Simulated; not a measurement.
**Magnetic starts on ScPdO2 in the infinite layer structure**

Several magnetic starts are tried on ScPdO2 in the infinite layer structure.

Program: an electronic-structure code. Level of theory: PBE with U = 1.8 eV on Pd d, ortho-atomic projectors; plane waves, U on orthogonalised atomic orbitals unless named otherwise, collinear spin, no spin–orbit coupling. Results are calculated unless marked as measured.

## 1. Starting point

It takes space group P4/mmm (No. 123, tetragonal). The conventional cell has a = 4.050 Å, b = 4.050 Å, c = 2.910 Å, α = 90.00°, β = 90.00°, γ = 90.00°. Nearest to Sc lie 8 O at 2.49 Å. Pd has 4 O at 2.02 Å nearest. O has 2 Pd at 2.02 Å and 4 Sc at 2.49 Å nearest. infinite layer prototype, lattice guessed from radii. Farther neighbours and most contacts between anions are not listed.

This cell was built for the study (infinite layer prototype, lattice guessed from radii), not taken from an experiment; the compound need not form in this structure.

The cell was relaxed beforehand under PBE with U = 2 eV on Pd d, ortho-atomic projectors, from parallel moments.

## 2. Which atoms carry moments

One run in the crystal's own cell, under PBE with U = 1.8 eV on Pd d, ortho-atomic projectors, shows which elements keep a moment. Transition or f elements with 0.3 μB or more enter the spin model; moments induced on other atoms do not.

Contents of input.yaml:

```yaml
crystal:
  lattice:
    - [4.049758594, 0.0, 0.0]
    - [0.0, 4.049758594, 0.0]
    - [0.0, 0.0, 2.910029904]
  atoms:
    - { symbol: Sc, position: [0.5, 0.5, 0.5] }
    - { symbol: Pd, position: [0.0, 0.0, 0.0], spin: 1.0 }
    - { symbol: O, position: [0.5, 0.0, 0.0] }
    - { symbol: O, position: [0.0, 0.5, 0.0] }
magnetization:
  spin_polarized: true
kpoints:
  mp_grid: { grid: [6, 6, 9] }
hamiltonian:
  xc: pbe
  hubbard:
    sites: [{ species: Pd, l: d, u_eff: 1.8 }]
    projectors: ortho-atomic
scf:
  occupations: { method: fermi_dirac, width: 0.05 }
output:
  eigenvalues: true
```

Command:

```console
$ dft run input.yaml --threads 4 --pin off --max-ram 8192MiB --backend cpu --events-out ev --progress --plain --runs-dir out
```

Numbers of over 12 decimals in the logs are rounded to 6 here.

The program printed:

```text
Engine: dft, aarch64-unknown-linux-gnu
Pseudopotentials: kind: paw
Pseudopotential: Sc, paw, valence charge 11, recommended cutoff 420 eV (normal), Sc.paw
Pseudopotential: Pd, paw, valence charge 18, recommended cutoff 420 eV (normal), Pd.paw
Pseudopotential: O, paw, valence charge 6, recommended cutoff 420 eV (normal), O.paw
Functional definition: PBE
  parameter kappa = 0.804
  parameter beta = 0.066725
  exchange = pbe_x(kappa = kappa, mu = beta*pi^2/3)
  correlation = pbe_c(beta = beta)
Crystal: 4 atoms, lattice volume = 47.726 Å³
Basis set: ecut = 420 eV, 929 PW (Γ)
Bands: 26, of which v1, the nominal top of the filled ones, is band 21 counted from 1 (20 counted from 0)
Symmetry: 16 space group operations
Space group: P4/mmm (ITA 123), of the structure as read, at distance tolerance 3.6e-5 Å
Magnetic group: BNS 123.339 (UNI 999), of the structure as read, at distance tolerance 3.6e-5 Å
k-points: 50 of 324
Non-local potential: Sc, projectors of the file, l = 0: 3, l = 1: 2, l = 2: 3, l = 3: 1
Non-local potential: Pd, projectors of the file, l = 0: 2, l = 1: 2, l = 2: 2, l = 3: 1
Non-local potential: O, projectors of the file, l = 0: 2, l = 1: 2, l = 2: 1
PAW form: soft (Blöchl's): semilocal exchange-correlation on the pseudo side does not see the compensation charge
PAW one-centre angular grid: Sc, 590 points (default); XC on 64 Gauss nodes
PAW one-centre angular grid: Pd, 590 points (default); XC on 64 Gauss nodes
PAW one-centre angular grid: O, 110 points (default); XC on 64 Gauss nodes
Initial density: superposition of atomic densities (chi_scale 0.1, normalization cell, long waves kept (reshape's long-wave potential 0.00 eV rms))
Starting moments: Σ|m| = 1 μB on 1 of 4 sites
Initial wavefunctions: pseudopotential atomic-orbital guess
Functional: x = pbe(κ = 0.804, μ = 0.219515), c = pbe(β = 0.066725)
SCF iter   1: F=—  HF=-10248.976234 eV  |F-HF|=—  |Δ(HF+E_count)|=         —  Δρ=1.77e-1 (↑1.77e-1 ↓1.76e-1)  dr2=1.21e2  dr2_m=6.89e-2  M=0.861 μB ∫|m|=1.184 μB  β_m=0.30  ethr=3.10e-3  ⟨swp⟩=4.3  Hψ=8895  notcnv=0
preconditioner: auto → Kerker (q_TF=auto, 2.660 Å⁻¹)  [metal: Δε(μ)=0.005 eV  Ē_g=7.158 eV  σ=0.050 eV  W_gap=0.03  n_scr=18 (ndim 8)  ℏωp=26.9 eV  f_vac=0.000  D(μ)=5.66/eV (n_scr^D=76)]
spin=Collinear: Kerker preconditioning applied to the charge; magnetization (m = ρ↑ − ρ↓) channel mixes plain (no charge-response kernel on spin).
SCF iter   2: F=—  HF=-10244.592594 eV  |F-HF|=—  |Δ(HF+E_count)|=    4.38e0  Δρ=8.13e-2 (↑4.03e-2 ↓8.13e-2)  dr2=5.99e0  dr2_m=4.34e-1  M=0.186 μB ∫|m|=0.239 μB  β_m=0.30  ethr=3.10e-3  ⟨swp⟩=3.0  Hψ=6391  notcnv=0
[...]
iter 19 did not close the SCF: its close was put off for a magnetic moment that had not settled (scf_convergence_deferred on its scf_iter line)
SCF iter  19: F=-10243.938825 eV  HF=-10243.938825 eV  |F-HF|=1.84e-10  |Δ(HF+E_count)|=   1.25e-9  Δρ=6.81e-7 (↑6.81e-7 ↓6.03e-7)  dr2=3.13e-11  dr2_m=1.72e-10  M=0.070 μB ∫|m|=0.076 μB  β_m=1.00  ethr=1.00e-12  ⟨swp⟩=1.0  Hψ=7529  notcnv=0
SCF iter  20: F=-10243.938825 eV  HF=-10243.938825 eV  |F-HF|=5.46e-12  |Δ(HF+E_count)|=   1.11e-9  Δρ=1.32e-7 (↑1.32e-7 ↓1.31e-7)  dr2=1.06e-11  dr2_m=5.69e-12  M=0.069 μB ∫|m|=0.076 μB  ethr=1.00e-12  ⟨swp⟩=1.0  Hψ=7635  notcnv=0
SCF 1 converged in 20 iterations: F = -10243.938825 eV  dr2 = 1.06e-11
[...]
Starting moments: Σ|m| = 1 μB on 1 of 4 sites; this step starts from the density that it was given
[...]
spin=Collinear: Kerker preconditioning applied to the charge; magnetization (m = ρ↑ − ρ↓) channel mixes plain (no charge-response kernel on spin).
[...]
an SCF along what the orbitals of the run's state read of its open shells (or to have them read: on a GPU, or by another smearing), with the run's symmetry operations kept, reached no lower state that the run goes on to. This is no proof of a minimum
SCF converged after 20 iterations
Magnetization: 0.0695 μB (20.5347 up, 20.4653 down)
Absolute magnetization: 0.0749 μB (∫|ρ↑−ρ↓|, with the PAW one-centre terms)
Spin contamination: 0.0061 ħ² per cell (⟨S²⟩ above its minimum at these occupations)
Per-site moments (μB) at R_I (Å): [(-0.00120627, 1.028541), (0.048024, 0.835263), (0.00747293, 0.835263), (0.00747293, 0.835263)]
Free energy (F): -10243.938825 eV
Harris-Foulkes:  -10243.938825 eV  (|F-HF|=5.46e-12)
Internal energy: -10243.925631 eV  (E = F + TS)
E sigma→0 (E₀):  -10243.932228 eV
Entropy (-TS):   -0.013194 eV (-3.298 meV/atom)
Fermi energy:    14.385272 eV
--- Per-component energies (eV) ---
  E_band       = -328.905434
  E_kinetic    = 1124.422870
  E_local      = -3469.899312  (includes V_loc(G=0)·N_el)
  E_nonlocal   = 395.947463
  E_hartree    = 1336.423764
  E_xc         = -421.111259
  E_vxc        = -529.909710  (∫ρ·V_xc dr)
  E_hubbard    = 0.658651  (on-site DFT+U / exact-exchange correction)
  E_vhub       = -6.735366  (the Hubbard potential's part of the band-sum identity)
  E_paw        = -5021.112534  (= ΣΔE_a)
  E_vpaw       = -515.583943  (= ΣTr[D̂ρ^β])
  E_aug_tail   = 0.005007  (compensation charges beyond the density's cutoff)
  E_ewald      = -4189.260280
  E_smearing   = -0.013194  (= −TS)
  E_closure    = -0.000000  (closes the sum)
  Σ components = -10243.938825   (vs F -10243.938825, Δ=0.00e0)
--- Band table (eV; the first three rows and the last of 100) ---
  k-point 0 ↑: bands = [... 17 lower, 11.3800, 11.3800, 11.5534, 12.6233, 13.3261, 15.8361, 15.9259, 15.9736, ... 1 higher]
  k-point 1 ↑: bands = [... 17 lower, 11.1364, 11.2389, 11.2389, 12.6416, 13.7054, 15.9550, 16.1459, 16.2143, ... 1 higher]
  k-point 2 ↑: bands = [... 17 lower, 10.9198, 10.9198, 11.3251, 12.6734, 14.7387, 15.9037, 16.7659, 16.8569, ... 1 higher]
  k-point 49 ↓: bands = [... 17 lower, 12.6759, 13.0544, 13.4591, 14.7710, 15.3073, 15.3073, 16.0909, 16.6957, ... 1 higher]
Occupation matrices written to <dir>
```

Wall time 14 s (4 threads of Arm Neoverse V1, shared host); peak memory 0.63 GiB; 54 s of CPU time.

The column dr2 measures how far the density is from self-consistency, as an energy; F and HF (Harris–Foulkes) agree once it is small.

No atom keeps a moment above 0.05 μB.

The run ends non-magnetic; no element reaches 0.3 μB.

## 3. Parallel start

The parallel start is run again with a narrower occupation width, which is kinder to small moments.

Changes to input.yaml since step 2:

```diff
@@ -20,3 +20,3 @@
 scf:
-  occupations: { method: fermi_dirac, width: 0.05 }
+  occupations: { method: fermi_dirac, width: 0.04 }
 output:
```

The program printed:

```text
[...]
Crystal: 4 atoms, lattice volume = 47.726 Å³
Basis set: ecut = 420 eV, 929 PW (Γ)
Bands: 26, of which v1, the nominal top of the filled ones, is band 21 counted from 1 (20 counted from 0)
Symmetry: 16 space group operations
[...]
k-points: 50 of 324
[...]
Starting moments: Σ|m| = 1 μB on 1 of 4 sites
[...]
SCF iter   1: F=—  HF=-10248.967846 eV  |F-HF|=—  |Δ(HF+E_count)|=         —  Δρ=1.77e-1 (↑1.77e-1 ↓1.76e-1)  dr2=1.21e2  dr2_m=7.03e-2  M=0.856 μB ∫|m|=1.189 μB  β_m=0.30  ethr=3.10e-3  ⟨swp⟩=4.4  Hψ=8953  notcnv=0
[...]
SCF iter  19: F=-10243.936460 eV  HF=-10243.936460 eV  |F-HF|=7.09e-11  |Δ(HF+E_count)|=   5.31e-9  Δρ=6.36e-7 (↑5.31e-7 ↓6.36e-7)  dr2=4.84e-10  dr2_m=3.27e-11  M=0.099 μB ∫|m|=0.108 μB  ethr=1.01e-12  ⟨swp⟩=1.1  Hψ=8418  notcnv=0
SCF 1 converged in 19 iterations: F = -10243.936460 eV  dr2 = 4.84e-10
[...]
SCF converged after 19 iterations
Magnetization: 0.0989 μB (20.5495 up, 20.4505 down)
Absolute magnetization: 0.1062 μB (∫|ρ↑−ρ↓|, with the PAW one-centre terms)
[...]
Per-site moments (μB) at R_I (Å): [(-0.00154652, 1.028541), (0.068177, 0.835263), (0.010672, 0.835263), (0.010672, 0.835263)]
Free energy (F): -10243.936460 eV
[...]
Internal energy: -10243.928055 eV  (E = F + TS)
E sigma→0 (E₀):  -10243.932257 eV
Entropy (-TS):   -0.008404 eV (-2.101 meV/atom)
Fermi energy:    14.387255 eV
[...]
--- Band table (eV; the first three rows and the last of 100) ---
  k-point 0 ↑: bands = [... 17 lower, 11.3718, 11.3718, 11.5518, 12.5823, 13.3280, 15.8331, 15.9271, 15.9746, ... 1 higher]
  k-point 1 ↑: bands = [... 17 lower, 11.1348, 11.2310, 11.2310, 12.6006, 13.7074, 15.9561, 16.1429, 16.2154, ... 1 higher]
  k-point 2 ↑: bands = [... 17 lower, 10.9129, 10.9129, 11.3191, 12.6321, 14.7407, 15.9050, 16.7670, 16.8543, ... 1 higher]
  k-point 49 ↓: bands = [... 17 lower, 12.6788, 13.0561, 13.4607, 14.7733, 15.3091, 15.3091, 16.0922, 16.6974, ... 1 higher]
Occupation matrices written to <dir>
```

Wall time 4.3 s (4 threads); peak memory 0.42 GiB.

Spin moment in the sphere by atom:

```tsv
atom	spin moment in the sphere (μB)
Sc1	-0.0015
Pd2	0.0682
O3	0.0107
O4	0.0107
```

The run ends weakly magnetic.

## 4. Compensated q=(0,0,1/2) +− start

Some crystals lose a parallel moment but keep an opposed one, so this pattern is tried.

input.yaml, the sections that differ from step 3:

```yaml
crystal:
  lattice:
    - [4.049758594, 0.0, 0.0]
    - [0.0, 4.049758594, 0.0]
    - [0.0, 0.0, 5.820059808]
  atoms:
    - { symbol: Sc, position: [0.5, 0.5, 0.25] }
    - { symbol: Sc, position: [0.5, 0.5, 0.75] }
    - { symbol: Pd, position: [0.0, 0.0, 0.0], spin: 1.0 }
    - { symbol: Pd, position: [0.0, 0.0, 0.5], spin: -1.0 }
    - { symbol: O, position: [0.5, 0.0, 0.0] }
    - { symbol: O, position: [0.5, 0.0, 0.5] }
    - { symbol: O, position: [0.0, 0.5, 0.0] }
    - { symbol: O, position: [0.0, 0.5, 0.5] }
kpoints:
  mp_grid: { grid: [6, 6, 5] }
output:
  eigenvalues: true
  write_density: true
  write_potential: true
  elf: true
  volumetric_format: npy
# magnetization, hamiltonian, scf: as in step 3
```

The program printed:

```text
[...]
Crystal: 8 atoms, lattice volume = 95.452 Å³
Basis set: ecut = 420 eV, 1875 PW (Γ)
Bands: 51, of which v1, the nominal top of the filled ones, is band 41 counted from 1 (40 counted from 0)
Symmetry: 16 space group operations
[...]
k-points: 30 of 180
[...]
Starting moments: Σ|m| = 2 μB on 2 of 8 sites
[...]
k-point 1 ↑: bands = [... 37 lower, 11.2743, 11.2743, 12.5413, 12.6024, 12.9874, 13.6448, 15.8093, 15.9643, ... 6 higher]
  k-point 2 ↑: bands = [... 37 lower, 10.9977, 11.2023, 11.8998, 12.5476, 12.9876, 14.5005, 15.7136, 15.8630, ... 6 higher]
  k-point 29 ↓: bands = [... 37 lower, 12.8663, 13.0361, 13.0361, 15.4147, 15.7580, 15.8395, 15.8395, 16.0515, ... 6 higher]
Occupation matrices written to <dir>
[key lines of the parts left out:]
SCF converged after 15 iterations
Magnetization: 0.0000 μB (41.0000 up, 41.0000 down)
Free energy (F): -20487.869433 eV
Fermi energy:    14.422226 eV
```

The job ended after 5.7 s (4 threads; peak memory 0.63 GiB; 21 s of CPU time).

Spin moment in the sphere by atom:

```tsv
atom	spin moment in the sphere (μB)
Sc1	0.000
Sc2	0.000
Pd3	0.114
Pd4	-0.114
O5	0.016
O6	-0.016
O7	0.016
O8	-0.016
```

The run ends weakly magnetic.

## 5. Compensated q=(1/2,1/2,1/2) +− start

Some crystals lose a parallel moment but keep an opposed one, so this pattern is tried.

This run holds the same structure in another cell (a 4.050 → 8.100 Å, b 4.050 → 5.727 Å, c 5.820 → 4.987 Å, α 90.0 → 55.0°, β 90.0 → 35.7°, γ 90.0 → 45.0°).

input.yaml, the sections that differ from step 4:

```yaml
crystal:
  lattice:
    - [8.099517188, 0.0, 0.0]
    - [4.049758594, 4.049758594, 0.0]
    - [4.049758594, 0.0, 2.910029904]
  atoms:
    - { symbol: Sc, position: [0.75, 0.5, 0.5] }
    - { symbol: Sc, position: [0.25, 0.5, 0.5] }
    - { symbol: Pd, position: [0.0, 0.0, 0.0], spin: 1.0 }
    - { symbol: Pd, position: [0.5, 0.0, 0.0], spin: -1.0 }
    - { symbol: O, position: [0.25, 0.0, 0.0] }
    - { symbol: O, position: [0.75, 0.0, 0.0] }
    - { symbol: O, position: [0.75, 0.5, 0.0] }
    - { symbol: O, position: [0.25, 0.5, 0.0] }
kpoints:
  mp_grid: { grid: [9, 9, 9] }
output:
  eigenvalues: true
# magnetization, hamiltonian, scf: as in step 4
```

The program printed:

```text
[...]
Crystal: 8 atoms, lattice volume = 95.452 Å³
Basis set: ecut = 420 eV, 1881 PW (Γ)
Bands: 51, of which v1, the nominal top of the filled ones, is band 41 counted from 1 (40 counted from 0)
Symmetry: 16 space group operations
[...]
k-points: 75 of 729
[...]
Starting moments: Σ|m| = 2 μB on 2 of 8 sites
[...]
k-point 1 ↑: bands = [... 37 lower, 12.7138, 12.7244, 12.7341, 13.0004, 13.7075, 15.2281, 15.4473, 15.4473, ... 6 higher]
  k-point 2 ↑: bands = [... 37 lower, 12.7665, 12.8320, 12.8858, 12.8858, 14.7409, 15.8533, 15.8975, 15.9054, ... 6 higher]
  k-point 74 ↓: bands = [... 37 lower, 12.6352, 12.8492, 13.5830, 14.2861, 15.1957, 15.7543, 15.7701, 15.9641, ... 6 higher]
Occupation matrices written to <dir>
[key lines of the parts left out:]
SCF converged after 16 iterations
Magnetization: 0.0000 μB (41.0000 up, 41.0000 down)
Free energy (F): -20487.859862 eV
Fermi energy:    14.401541 eV
```

The job ended after 11 s (4 threads; peak memory 0.9 GiB; 42 s of CPU time).

No atom keeps a moment above 0.05 μB.

The run ends non-magnetic.

## 6. Outcome

```
start “parallel +”                     : weakly magnetic, largest moment 0.068 μB, 0.0 meV an atom
start “compensated q=(0,0,1/2) +−”     : weakly magnetic, largest moment 0.114 μB, 0.1 meV an atom
start “compensated q=(1/2,1/2,1/2) +−” : non-magnetic, largest moment 0 μB, 1.5 meV an atom
```

ScPdO2 in the infinite layer structure kept no moment of 0.3 μB in the first parallel run. Of the further starts the lowest ends weakly magnetic, with moments up to 0.07 μB. Moments of this size hang on the mesh and the occupation width. Energies are taken at zero occupation width, and those of different cells carry their own mesh errors. The cell was built from a prototype and relaxed; a distortion that needs a larger cell, or another structure that the compound may prefer, is not captured.

[Logs and program files are shortened in this print: banners, set-up blocks, solver, clock and traceback lines can be left out without a mark of their own.]

[Logs are printed without paths, hosts, clocks, repeated set-up lines and the standing remarks that a program may print on its own settings, such as how far it seeks lower states.]

[Hosts, paths, dates, database ids (printed as entryN), source tags and the programs' standing remarks are cut or masked in the printed files.]

[Where a cell is said to come from a database of computed structures, the database is the Materials Project.]
